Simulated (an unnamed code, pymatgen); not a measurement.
# BiP: calculated diffraction lines

```cif
data_sample
_cell_length_a 5.84993
_cell_length_b 5.84993
_cell_length_c 5.84993
_cell_angle_alpha 90.0000
_cell_angle_beta 90.0000
_cell_angle_gamma 90.0000
_space_group_name_H-M_alt 'P 1'
_space_group_IT_number 1
loop_
_space_group_symop_operation_xyz
  'x,y,z'
loop_
_atom_site_label
_atom_site_type_symbol
_atom_site_fract_x
_atom_site_fract_y
_atom_site_fract_z
_atom_site_occupancy
  Bi1 Bi 0.500000 0.000000 0.000000 1
  Bi2 Bi 0.500000 0.500000 0.500000 1
  Bi3 Bi 0.000000 0.000000 0.500000 1
  Bi4 Bi 0.000000 0.500000 0.000000 1
  P1 P 0.000000 0.000000 0.000000 1
  P2 P 0.000000 0.500000 0.500000 1
  P3 P 0.500000 0.000000 0.500000 1
  P4 P 0.500000 0.500000 0.000000 1
```

The structure is made up (other elements in a known structure type) and was relaxed with DFT (PBE) in that symmetry; it need not be stable.

Predict the lines for Cu Kα (mean) X-rays, λ = 1.54184 Å, 10° to 80° (lines of intensity 0.1 or more), with isotropic B of 0.49 Å² (Bi) and 0.88 Å² (P).

| 2θ (°) | d (Å) | I | hkl |
| --- | --- | --- | --- |
| 26.389 | 3.3775 | 100.0 | 111 |
| 30.563 | 2.9250 | 96.0 | 200 |
| 43.769 | 2.0683 | 70.3 | 220 |
| 51.835 | 1.7638 | 49.1 | 311 |
| 54.324 | 1.6887 | 24.2 | 222 |
| 63.624 | 1.4625 | 11.1 | 400 |
| 70.119 | 1.3421 | 19.6 | 331 |
| 72.222 | 1.3081 | 30.1 | 420 |

The strongest lines are 111 at 26.39°, 200 at 30.56° and 220 at 43.77°. These are simulated lines (pymatgen; kinematic powder X-ray diffraction, neutral independent atoms without anomalous dispersion, Lorentz-polarisation factor of an unpolarised beam without monochromator).

Intensity goes as |F|² × multiplicity × Lorentz-polarisation factor, with F = Σ f exp(−B s²) × Σ exp 2πi(hx + ky + lz) over the elements, s = sin θ/λ (f in electrons):

| hkl | s (Å⁻¹) | Bi: f·T × phase sum | P: f·T × phase sum | abs F | m | LP | I |
| --- | --- | --- | --- | --- | --- | --- | --- |
| 111 | 0.148 | 73.74 × (-4.00) | 11.46 × (4.00) | 249.1 | 8 | 35.5 | 100.0 |
| 222 | 0.296 | 60.01 × (4.00) | 7.99 × (4.00) | 272.0 | 8 | 7.2 | 24.3 |
| 220 | 0.242 | 64.97 × (4.00) | 9.01 × (4.00) | 295.9 | 12 | 11.8 | 70.3 |

For 111, |F| is 73 % of what all atoms in phase would give; for 111 it is 73 %.

Q: Which lines appear with neutrons of λ = 1.622 Å between 0° and 150°, and how strong are they (all lines; no thermal factor)?

| 2θ (°) | d (Å) | I | hkl |
| --- | --- | --- | --- |
| 27.787 | 3.3775 | 10.4 | 111 |
| 32.194 | 2.9250 | 95.7 | 200 |
| 46.172 | 2.0683 | 100.0 | 220 |
| 54.748 | 1.7638 | 9.3 | 311 |
| 57.402 | 1.6887 | 46.6 | 222 |
| 67.358 | 1.4625 | 27.6 | 400 |
| 74.356 | 1.3421 | 6.0 | 331 |
| 76.631 | 1.3081 | 93.8 | 420 |
| 85.557 | 1.1941 | 83.6 | 422 |
| 92.169 | 1.1258 | 6.5 | 511, 333 |
| 103.300 | 1.0341 | 37.1 | 440 |
| 110.204 | 0.9888 | 9.1 | 531 |
| 112.569 | 0.9750 | 92.1 | 442, 600 |
| 122.517 | 0.9250 | 76.5 | 620 |
| 130.758 | 0.8921 | 5.1 | 533 |
| 133.734 | 0.8819 | 85.1 | 622 |
| 147.679 | 0.8444 | 36.7 | 444 |

The strongest lines are 220 at 46.17°, 200 at 32.19° and 420 at 76.63°. These are simulated lines (pymatgen; kinematic powder neutron diffraction, constant wavelength, bound coherent scattering lengths of natural elements, Lorentz factor 1/(sin² θ cos θ), nuclear scattering alone).

Scattering powers: Bi Z = 83, b = 8.532 fm and P Z = 15, b = 5.13 fm.

Run times and hardware (BiP), all on 4 threads of Intel Xeon Platinum 8488C (Sapphire Rapids), shared host:

| program | run | level | atoms | k-mesh | cutoff | wall time |
| --- | --- | --- | --- | --- | --- | --- |
| pymatgen | X-ray powder pattern | – | – | – | – | 1.2 s |
| pymatgen | neutron powder pattern | – | – | – | – | 1.4 s |
| unnamed code | cell relaxation | PBE | 2 | 8×8×8 | 420 eV | 1.3 s |

[Logs are printed without paths, hosts, clocks, repeated set-up lines and the standing remarks that a program may print on its own settings, such as how far it seeks lower states.]

[A formula made up here can match a known compound.]
